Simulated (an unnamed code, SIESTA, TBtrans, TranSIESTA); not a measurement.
**BN in line between two Au chains (relaxed at zero bias, lead layers held): electron transport**

Which level of theory is enough for the transmission of BN in line between two Au chains (relaxed at zero bias, lead layers held)? The current runs along the third cell vector; the first and last atoms are layers of the leads.

Program: SIESTA 5.4.2, the unnamed code, TranSIESTA 5.4.2 and TBtrans 5.4.2. Level of theory: PBE, numerical atomic orbitals (DZP), PseudoDojo norm-conserving files converted to PSML; other levels are named step by step, in the first sound run; inputs show where later runs differ. Results are calculated unless marked as measured.

### Step 1. The structure

The cell holds 12 atoms: 10 Au, 1 B and 1 N. Its edges and angles: a = 9.000 Å, b = 9.000 Å, c = 28.625 Å, α = 90.0°, β = 90.0°, γ = 90.0°. Regions: left electrode layer, 3 atoms (3 Au); scattering region, 6 atoms (4 Au, 1 B and 1 N); right electrode layer, 3 atoms (3 Au). Vacuum lies along a and b. The structure's axis is c.

### Step 2. Relaxing the channel

The cell was put together by a script, and a conductance hangs on how the channel binds, so the channel relaxes first, in a cell of fixed length. The input lists the atoms that are held; the electrode layers are among them, since they must match the electrode run.

File RELAX.fdf:

```
SystemLabel RELAX
NumberOfAtoms 12
NumberOfSpecies 3
%block ChemicalSpeciesLabel
  1 79 Au
  2 5 B
  3 7 N
%endblock ChemicalSpeciesLabel
LatticeConstant 1.0 Ang
%block LatticeVectors
  9.000000 0.000000 0.000000
  0.000000 9.000000 0.000000
  0.000000 0.000000 28.625000
%endblock LatticeVectors
AtomicCoordinatesFormat Ang
%block AtomicCoordinatesAndAtomicSpecies
  4.500000 4.500000 1.300000 1
  4.500000 4.500000 3.900000 1
  4.500000 4.500000 6.500000 1
  4.500000 4.500000 9.100000 1
  4.500000 4.500000 11.700000 1
  4.500000 4.500000 13.730000 2
  4.500000 4.500000 15.010000 3
  4.500000 4.500000 16.925000 1
  4.500000 4.500000 19.525000 1
  4.500000 4.500000 22.125000 1
  4.500000 4.500000 24.725000 1
  4.500000 4.500000 27.325000 1
%endblock AtomicCoordinatesAndAtomicSpecies
XC.Functional GGA
XC.Authors PBE
PAO.BasisSize DZP
PAO.EnergyShift 0.01 Ry
PAO.SplitNorm 0.15
Mesh.Cutoff 300 Ry
ElectronicTemperature 800 K
Spin non-polarized
MaxSCFIterations 100
SCF.MustConverge false
SCF.DM.Tolerance 0.0002
SCF.H.Tolerance 0.002 eV
SCF.Mixer.Method Pulay
SCF.Mixer.Weight 0.1
SCF.Mixer.History 10
WriteMullikenPop 1
%block kgrid.MonkhorstPack
  1 0 0 0.0
  0 1 0 0.0
  0 0 4 0.0
%endblock kgrid.MonkhorstPack
MD.TypeOfRun Broyden
MD.Steps 40
MD.MaxForceTol 0.05 eV/Ang
MD.MaxDispl 0.15 Ang
Geometry.Must.Converge false
WriteForces true
WriteMDXmol true
%block Geometry.Constraints
  atom [1 -- 3]
  atom [10 -- 12]
%endblock Geometry.Constraints
```

Launch:

```sh
$ OMP_NUM_THREADS=1 mpirun -n 2 siesta RELAX.fdf > relax.out
```

The program printed:

```text
[set-up: chosen lines alone; mixer, timer, moment and ruler lines and repeats of a warning are left out throughout]
                           *  WELCOME TO SIESTA  *
reinit: Reading from file RELAX.fdf
reinit: System Label: RELAX
Semicore shell(s) with  8 electrons included in the valence for Au
%block PAO.Basis                 # Define Basis set
# WARNING: This information might be incomplete!
Au                    5                    # Species label, number of l-shells
 n=5   0   1                         # n, l, Nzeta
   2.437
   1.000
 n=6   0   2                         # n, l, Nzeta
   6.130      4.444
   1.000      1.000
 n=5   1   1                         # n, l, Nzeta
   2.867
   1.000
 n=6   1   1                         # n, l, Nzeta
   6.130
   1.000
 n=5   2   2                         # n, l, Nzeta
   4.668      3.122
   1.000      1.000
B                     2                    # Species label, number of l-shells
 n=2   0   2                         # n, l, Nzeta
   5.254      3.670
   1.000      1.000
 n=2   1   2 P   1                   # n, l, Nzeta, Polarization, NzetaPol
   6.393      4.475
   1.000      1.000
N                     2                    # Species label, number of l-shells
 n=2   0   2                         # n, l, Nzeta
   3.944      2.617
   1.000      1.000
 n=2   1   2 P   1                   # n, l, Nzeta, Polarization, NzetaPol
   4.781      3.167
   1.000      1.000
%endblock PAO.Basis
siesta: System type = chain
initatomlists: Number of atoms, orbitals, and projectors:     12   216   266
redata: Spin configuration                          = none
redata: Mesh Cutoff                                 =   300.0000 Ry
redata: Max. number of SCF Iter                     =      100
Total number of electrons:   198.000000
siesta: k-grid: Number of k-points = 3
  [ 1 -- 3 ]
  [ 10 -- 12 ]
                        Begin Broyden opt. move =      0
Attempting to read DM from file... Failed...
InitMesh: MESH = 96 x 96 x 300 = 2764800
InitMesh: Mesh cutoff (required, used) =   300.000   303.566 Ry
[...]
iscf     Eharris(eV)        E_KS(eV)     FreeEng(eV)     dDmax    Ef(eV) dHmax(eV)
   scf:    1   -40314.379303   -40539.653507   -40539.871408  2.882545 -1.378113 30.906575
   scf:    2   -40505.382489   -40575.000096   -40575.110127  0.875625 -2.553509 49.552748
   scf:    3   -40502.907532   -40596.921799   -40597.033861  0.799932 -3.124912 31.974326
   scf:    4   -40522.782714   -40602.422411   -40602.573012  0.563551 -3.682471 35.353537
   scf:    5   -40549.853479   -40622.714472   -40622.965161  0.845871 -4.541385 28.922056
   scf:    6   -40530.070039   -40581.386355   -40581.496506  0.340750 -4.282697 48.413454
   scf:    7   -40670.761359   -40637.746228   -40637.971240  0.725498 -4.925894 20.297574
   scf:    8   -40651.675492   -40647.570217   -40647.882802  0.178706 -5.182001  7.027766
   scf:    9   -40626.526631   -40639.518338   -40639.746716  0.183552 -5.113291 18.424923
   scf:   10   -40647.564461   -40648.819235   -40649.118424  0.287980 -5.364372  2.950574
   scf:   11   -40648.894422   -40648.859633   -40649.158782  0.006968 -5.361966  2.642128
   scf:   12   -40648.542658   -40648.730218   -40649.031125  0.013008 -5.361393  3.423289
[... 144 or more further cycles, with the geometry moves between them ...]
   scf:   12   -40649.160525   -40649.160577   -40649.471405  0.000389 -5.359675  0.001289
   scf:   13   -40649.160618   -40649.160598   -40649.471405  0.000093 -5.359684  0.001437
SCF Convergence by DM+H criterion
max |DM_out - DM_in|         :     0.0000928343
max |H_out - H_in|      (eV) :     0.0014372763
SCF cycle converged after 13 iterations
[...]
siesta: E_KS(eV) =           -40649.1606
[...]
Max    0.285449    constrained
[...]
Begin Broyden opt. move =     11
[...]
InitMesh: MESH = 96 x 96 x 300 = 2764800
InitMesh: Mesh cutoff (required, used) =   300.000   303.566 Ry
[...]
iscf     Eharris(eV)        E_KS(eV)     FreeEng(eV)     dDmax    Ef(eV) dHmax(eV)
   scf:    1   -40649.054066   -40649.156237   -40649.467685  0.013658 -5.356188  0.320327
   scf:    2   -40639.616040   -40646.025536   -40646.297075  0.166547 -5.297945  9.051156
   scf:    3   -40649.136052   -40649.157910   -40649.469555  0.163250 -5.357046  0.195479
   scf:    4   -40649.161427   -40649.161010   -40649.471818  0.005247 -5.356227  0.079938
   scf:    5   -40649.160166   -40649.160772   -40649.471945  0.001919 -5.356438  0.043148
   scf:    6   -40649.161178   -40649.160990   -40649.472021  0.001092 -5.356596  0.017535
   scf:    7   -40649.161275   -40649.161153   -40649.472035  0.001352 -5.356833  0.011352
   scf:    8   -40649.160960   -40649.161065   -40649.472039  0.000527 -5.356865  0.007792
   scf:    9   -40649.161136   -40649.161102   -40649.472042  0.000281 -5.356930  0.001580
   scf:   10   -40649.161100   -40649.161101   -40649.472042  0.000153 -5.356980  0.001197
SCF Convergence by DM+H criterion
max |DM_out - DM_in|         :     0.0001526261
max |H_out - H_in|      (eV) :     0.0011968999
SCF cycle converged after 10 iterations
[...]
siesta: E_KS(eV) =           -40649.1611
[...]
Max    0.040002    constrained
[...]
outcoor: Relaxed atomic coordinates (Ang):
[...]
siesta: Final energy (eV):
siesta:  Band Struct. =   -6609.750038
siesta:       Kinetic =   11871.861565
siesta:       Hartree =   28982.420466
siesta:         Edftu =       0.000000
siesta:       Eso     =       0.000000
siesta:    Ext. field =       0.000000
siesta:         Exch. =   -6785.932506
siesta:         Corr. =    -410.343798
siesta:     Bulk bias =       0.000000
siesta:   Exch.-corr. =   -7196.276303
siesta:  Ion-electron =  -71241.211635
siesta:       Ion-ion =   -3065.955193
siesta:       Ekinion =       0.000000
siesta: D3 dispersion =       0.000000
siesta:         Total =  -40649.161101
siesta:         Fermi =      -5.356980
siesta: Atomic forces (eV/Ang):
siesta:      1    0.000000    0.000000   -0.077726
siesta:      2   -0.000000   -0.000000   -0.009694
siesta:      3   -0.000000    0.000000   -0.038957
siesta:      4    0.000000    0.000000    0.002757
siesta:      5   -0.000000    0.000000   -0.019164
siesta:      6    0.000000    0.000000    0.040002
siesta:      7   -0.000000   -0.000000   -0.030170
siesta:      8    0.000000   -0.000000    0.027264
siesta:      9    0.000000    0.000000    0.024517
siesta:     10   -0.000000   -0.000000    0.148397
siesta:     11   -0.000000   -0.000000   -0.164891
siesta:     12    0.000000    0.000000    0.113711
siesta: ----------------------------------------
siesta:    Tot    0.000001    0.000001    0.016046
[...]
WARNING: BASIS_ENTHALPY and BASIS_HARRIS_ENTHALPY files are deprecated. They will be removed in future releases.
[...]
Mulliken Atomic Populations:
Atom #   charge [q] valence [e]  Species
     1     0.015449   18.984551  Au
     2    -0.026700   19.026700  Au
     3     0.034471   18.965529  Au
     4    -0.007968   19.007968  Au
     5     0.308686   18.691314  Au
     6    -0.651356    3.651356  B
     7     0.094781    4.905219  N
     8     0.257096   18.742904  Au
     9    -0.059995   19.059995  Au
    10     0.051665   18.948335  Au
    11    -0.012756   19.012756  Au
    12    -0.003373   19.003373  Au
--------------------
 Total     0.000000
[...]
Job completed
Job completed
```

The job ended after 3 min (2 MPI ranks of Arm Neoverse V2, shared host; peak memory 0.75 GiB).

Relaxation path:

```tsv
step	energy less that of the first step (eV)
1	0.0000
2	0.0119
3	-0.0799
4	-0.0836
5	-0.0844
6	-0.0847
7	-0.0848
8	-0.0737
9	-0.0720
10	-0.0838
11	-0.0848
```

The atoms that moved most (Å):

```tsv
atom	dx	dy	dz	length
Au5	0.000	0.000	0.064	0.064
Au8	0.000	0.000	0.019	0.019
B6	0.000	0.000	-0.018	0.018
Au9	0.000	0.000	-0.010	0.010
N7	0.000	0.000	0.010	0.010
Au4	0.000	0.000	-0.009	0.009
```

Numbers from this step:

| Property | Result |
| --- | --- |
| free energy | -40649.4720 eV |
| Fermi energy | -5.357 eV |
| orbitals | 216 |
| largest force component on a free atom | 0.04000 eV/Å |
| geometry steps | 12 |

The path lists 11 of the run's 12 geometries; the energy of the last one is missing from the table. From the first geometry to the last the energy changes by -0.0853 eV.

(Continued in part 2 of 5.)

[Logs are printed without paths, hosts, clocks, repeated set-up lines and the standing remarks that a program may print on its own settings, such as how far it seeks lower states.]

[Hosts, paths, dates, database ids (printed as entryN), source tags and the programs' standing remarks are cut or masked in the printed files.]

[The hand estimate by Mott's formula is printed only where it lies within 25 % of the full integral.]
